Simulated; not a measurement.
# Li2O (111) on ZrC(111): work function and capacitance, part 2 of 2

How does Li2O (111) on ZrC(111) act as a gate dielectric or work-function layer?

Plane-wave DFT, PBEsol, built-in PAW.

So far, work function, upper face (eV): step 2 (the bare metal) 4.50; step 3 (10 atoms, units 1) 2.94; step 6 (13 atoms, units 2) 2.06.

## Step 9: Film on the metal, relaxed, 16 atoms, units 3

System of this step: 3 units of Li2O (111) on ZrC(111). The cell holds 16 atoms: 4 Zr, 3 C, 6 Li and 3 O. Cell: a = 3.267 Å, b = 3.267 Å, c = 35.467 Å, α = 90.0°, β = 90.0°, γ = 120.0°. Regions: metal, 7 atoms (4 Zr and 3 C); film, 9 atoms (6 Li and 3 O). Vacuum lies along c.

File input.yaml:

```yaml
crystal:
  lattice:
    - [3.26683333, 0.0, 0.0]
    - [-1.63341666, 2.82916065, 0.0]
    - [0.0, 0.0, 35.4668112194]
  atoms:
    - { symbol: Zr, position: [0.66666667, 0.33333333, 0.2537583642] }
    - { symbol: C, position: [0.0, 0.0, 0.2925421141] }
    - { symbol: Zr, position: [0.33333333, 0.66666667, 0.331325864] }
    - { symbol: C, position: [0.66666667, 0.33333333, 0.3701096139] }
    - { symbol: Zr, position: [0.0, 0.0, 0.4088933637] }
    - { symbol: C, position: [0.33333333, 0.66666667, 0.4476771136] }
    - { symbol: Zr, position: [0.66666667, 0.33333333, 0.4864608635] }
    - { symbol: Li, position: [3.3e-09, 0.9999999967, 0.5582237289] }
    - { symbol: O, position: [0.6666666633, 0.3333333367, 0.5770255196] }
    - { symbol: Li, position: [0.3333333333, 0.6666666667, 0.5958273103] }
    - { symbol: Li, position: [0.6666666633, 0.3333333367, 0.6334308916] }
    - { symbol: O, position: [0.3333333333, 0.6666666667, 0.6522326823] }
    - { symbol: Li, position: [3.3e-09, 0.9999999967, 0.671034473] }
    - { symbol: Li, position: [0.3333333333, 0.6666666667, 0.7086380544] }
    - { symbol: O, position: [3.3e-09, 0.9999999967, 0.7274398451] }
    - { symbol: Li, position: [0.6666666633, 0.3333333367, 0.7462416358] }
kpoints:
  mp_grid: { grid: [12, 12, 1] }
hamiltonian:
  xc: pbesol
scf:
  occupations: { method: fermi_dirac, width: 0.1 }
  convergence: { dr2_threshold: 1.0e-09 }
efield:
  axis: 3
  dipole_correction: true
  ramp_position: 0.97
  ramp_width: 0.06
relax:
  f_tol: 0.01
  max_steps: 90
  constraints: [{ sites: [0, 1, 2] }]
output:
  write_potential: true
  write_density: true
  volumetric_format: npy
```

Command:

```bash
$ dft run input.yaml --threads 4 --pin off --max-ram 8192MiB --backend cpu --events-out ev --progress --plain --runs-dir out
```

The job ended after 5.2 min (4 threads of Intel Xeon at 2.50GHz (Skylake/Cascade Lake), shared host; peak memory 1 GiB; 19 min of CPU time).

The steps of the relaxation:

```tsv
step	energy less that of the first step (eV)	largest force component (eV/Å)
1	0.0000	1.4994
2	-0.1859	0.9734
3	-0.2353	0.4682
4	-0.2848	0.2891
5	-0.3315	0.2106
6	-0.3671	0.1361
7	-0.3798	0.1236
8	-0.3810	0.0969
9	-0.3819	0.0462
10	-0.3821	0.0164
11	-0.3822	0.0071
```

The run keeps the 6 symmetry operations that it works with, so distortions that break them were not tested.

The atoms that moved most (Å):

```tsv
atom	dx	dy	dz	length
Li16	0.000	0.000	-0.942	0.942
O15	0.000	0.000	-0.935	0.935
O12	0.000	0.000	-0.913	0.913
Li14	0.000	0.000	-0.905	0.905
Li13	0.000	0.000	-0.892	0.892
Li10	0.000	0.000	-0.872	0.872
O9	0.000	0.000	-0.867	0.867
Li11	0.000	0.000	-0.864	0.864
```

Running mean over 2.751 and then 2.667 Å of the planar mean; the ramp of the sawtooth is left out. The electron's electrostatic potential energy less the Fermi level by z:

z (Å), electron's electrostatic potential energy less the Fermi level (eV) and a bar from the least value:
```
        4        4.4 ##############################
        5        4.3 ##############################
        6        3.5 ############################
        7        0.5 ######################
        8       -4.0 #############
        9       -8.0 ####
       10       -9.5 #
       11       -9.8 #
       12      -10.0 
       13      -10.1 
       14      -10.1 
       15      -10.1 
       16      -10.0 
       17       -9.2 ##
       18       -7.4 ######
       19       -5.9 #########
       20       -5.3 ##########
       21       -5.2 ##########
       22       -5.0 ###########
       23       -4.9 ###########
       24       -4.7 ###########
       25       -4.0 #############
       26       -2.2 ################
       27       -0.2 #####################
       28        1.1 #######################
       29        1.5 ########################
       30        1.7 ########################
       31        1.7 ########################
       32        1.7 #########################
```

The relaxation took 11 steps and lowered the energy by 0.38 eV; the largest force on the free atoms ends at 0.0071 eV/Å.

By hand: a sheet of dipoles makes a step −p/(ε₀A) in the electron's potential. With e/ε₀ = 180.95 V·Å, p = 0.1361 e·Å and A = 9.24 Å², that is −180.95 × (0.1361) / 9.24 = -2.665 eV, and the two vacuum levels of the run differ by -2.665 eV.

The work function is now 1.72 eV, -2.77 eV from the bare metal.

## Step 10: Single point, 16 atoms, units 3, field 0.1 V/Å

File input.yaml:

```yaml
crystal:
  lattice:
    - [3.2668333279, -2.9e-09, 0.0]
    - [-1.6334166614, 2.8291606533, 0.0]
    - [0.0, 0.0, 35.4668112194]
  atoms:
    - { symbol: Zr, position: [0.6666666667, 0.3333333333, 0.2537583642] }
    - { symbol: C, position: [0.0, 0.0, 0.2925421141] }
    - { symbol: Zr, position: [0.3333333333, 0.6666666667, 0.331325864] }
    - { symbol: C, position: [0.6666666667, 0.3333333333, 0.3695798822] }
    - { symbol: Zr, position: [0.0, 0.0, 0.4056229391] }
    - { symbol: C, position: [0.3333333333, 0.6666666667, 0.4477467431] }
    - { symbol: Zr, position: [0.6666666667, 0.3333333333, 0.480293554] }
    - { symbol: Li, position: [0.0, 1.0, 0.5393513944] }
    - { symbol: O, position: [0.6666666667, 0.3333333333, 0.5525768635] }
    - { symbol: Li, position: [0.3333333333, 0.6666666667, 0.5712357964] }
    - { symbol: Li, position: [0.6666666667, 0.3333333333, 0.6090678992] }
    - { symbol: O, position: [0.3333333333, 0.6666666667, 0.6264934799] }
    - { symbol: Li, position: [0.0, 1.0, 0.6458905057] }
    - { symbol: Li, position: [0.3333333333, 0.6666666667, 0.6831134208] }
    - { symbol: O, position: [0.0, 1.0, 0.7010808237] }
    - { symbol: Li, position: [0.6666666667, 0.3333333333, 0.7196830734] }
kpoints:
  mp_grid: { grid: [12, 12, 1] }
hamiltonian:
  xc: pbesol
scf:
  occupations: { method: fermi_dirac, width: 0.1 }
  convergence: { dr2_threshold: 1.0e-10 }
efield:
  axis: 3
  dipole_correction: true
  ramp_position: 0.9447
  ramp_width: 0.0708
  amplitude: 0.1
output:
  write_potential: true
  write_density: true
  volumetric_format: npy
```

Wall time 64 s (4 threads); peak memory 1.1 GiB; 4 min of CPU time.

The dipole is 0.254 e·Å.

## Step 11: Single point, 16 atoms, units 3, field -0.1 V/Å

Changes to input.yaml since step 10:

```diff
@@ -34,3 +34,3 @@
   ramp_width: 0.0708
-  amplitude: 0.1
+  amplitude: -0.1
 output:
```

It took 85 s on 4 threads; peak memory 1 GiB.

The dipole is 0.0166 e·Å.

## Step 12: Work function against thickness

This step: plane-wave DFT, PBEsol, built-in PAW; work function against the film's thickness.

The runs are now put side by side.

Work function, upper face against units of the film:

```tsv
units of the film	work function, upper face (eV)
0.00	4.50
1.00	2.94
2.00	2.06
3.00	1.72
```

Dipole along the normal against units of the film:

```tsv
units of the film	dipole along the normal (e·Å)
0.00	-0.00468
1.00	0.0738
2.00	0.119
3.00	0.136
```

## Step 13: Varying the input

This step: plane-wave DFT, PBEsol, built-in PAW.

System of this step: 1 unit of Li2O (111) on ZrC(111). The cell holds 10 atoms: 4 Zr, 3 C, 2 Li and 1 O. Cell: a = 3.267 Å, b = 3.267 Å, c = 30.132 Å, α = 90.0°, β = 90.0°, γ = 120.0°. Regions: metal, 7 atoms (4 Zr and 3 C); film, 3 atoms (2 Li and 1 O). Vacuum lies along c.

A run with a changed input: it repeats the earlier run at 0.1 V/Å, 1 unit with scf.eigensolver.kind to davidson and basis.precision to f64.

File input.yaml:

```yaml
crystal:
  lattice:
    - [3.2668333279, -2.9e-09, 0.0]
    - [-1.6334166614, 2.8291606533, 0.0]
    - [0.0, 0.0, 30.1320947321]
  atoms:
    - { symbol: Zr, position: [0.6666666667, 0.3333333333, 0.2986848435] }
    - { symbol: C, position: [0.0, 0.0, 0.3443350364] }
    - { symbol: Zr, position: [0.3333333333, 0.6666666667, 0.3899852292] }
    - { symbol: C, position: [0.6666666667, 0.3333333333, 0.4350269281] }
    - { symbol: Zr, position: [0.0, 0.0, 0.477449128] }
    - { symbol: C, position: [0.3333333333, 0.6666666667, 0.5271182243] }
    - { symbol: Zr, position: [0.6666666667, 0.3333333333, 0.5653338865] }
    - { symbol: Li, position: [0.0, 1.0, 0.6338529577] }
    - { symbol: O, position: [0.6666666667, 0.3333333333, 0.6458226897] }
    - { symbol: Li, position: [0.3333333333, 0.6666666667, 0.6735654749] }
kpoints:
  mp_grid: { grid: [12, 12, 1] }
hamiltonian:
  xc: pbesol
scf:
  occupations: { method: fermi_dirac, width: 0.1 }
  convergence: { dr2_threshold: 1.0e-10 }
  eigensolver: { kind: davidson }
efield:
  axis: 3
  dipole_correction: true
  ramp_position: 0.9384
  ramp_width: 0.0799
  amplitude: 0.1
output:
  write_potential: true
  write_density: true
  volumetric_format: npy
basis:
  precision: f64
```

Elapsed: 54 s, on 4 threads; peak memory 0.73 GiB.

Numbers from this step:

```
energy at zero smearing : -18227.8723 eV
dipole along the normal : 0.1584 e·Å
```

```tsv
quantity	this run	earlier run	difference
dipole along the normal (e·Å)	0.1584	0.1584	-1.5e-5
```

The dipole moves by under 0.5 % or 5e-5 e·Å. The run took 32 SCF cycles against 26.

## Step 14: A changed input

An input spoilt on purpose, to show how the run answers: it repeats the earlier run at 0.1 V/Å, 1 unit with efield.axis from 3 to 1, and scf.max_iter set to 80.

Changes to input.yaml since step 13:

```diff
@@ -23,5 +23,5 @@
   convergence: { dr2_threshold: 1.0e-10 }
-  eigensolver: { kind: davidson }
+  max_iter: 80
 efield:
-  axis: 3
+  axis: 1
   dipole_correction: true
@@ -34,3 +34 @@
   volumetric_format: npy
-basis:
-  precision: f64
```

Elapsed: 1.1 s, on 4 threads; peak memory 0.47 GiB.

The program refused the input before any cycle.

The program's message: “Error: efield: ion 1 (C) at fractional coordinate 0.0000 along the field axis lies inside the sawtooth ramp with 2 of the planes that the density is read on at each end, [0.8551, 0.1016] — the ramp mu …”

The fault put into the input: the field along an axis without vacuum.

## Step 15: Summary of results

- work function of the strained metal: 4.50 eV
- work function with 1 unit: 2.94 eV
- work function with 2 units: 2.06 eV
- work function with 3 units: 1.72 eV

The thickest film changes the work function by -2.77 eV, to 1.72 eV; no ε of the film was obtained. The change has not levelled off over these thicknesses. A fall is what compression of the metal's electron tail, or electrons passing from film to metal, would give. In some field runs the program warns of electrons in the vacuum, so the response of those films is left out. Film thickness counts from the metal's top layer to the film's top atom, and the fit includes the thinnest film, which has no interior. There is no dispersion term, so a weakly bound film may sit too far out, which weakens the change of the work function. The metal is strained by -1.7 % against its tabulated lattice to fit the film, and one registry was run. In 2 runs of the series (-0.1 V/Å) the program warns that electrons reach the sawtooth's ramp, which makes dipole and work function less sure.

[Logs are printed without paths, hosts, clocks, repeated set-up lines and the standing remarks that a program may print on its own settings, such as how far it seeks lower states.]

[Hosts, paths, dates, database ids (printed as entryN), source tags and the programs' standing remarks are cut or masked in the printed files.]

[Maps of the electrostatic potential energy from the program leave out the sawtooth potential of an applied field or a dipole correction, so their vacuum need not be flat; planar profiles and work functions include it.]
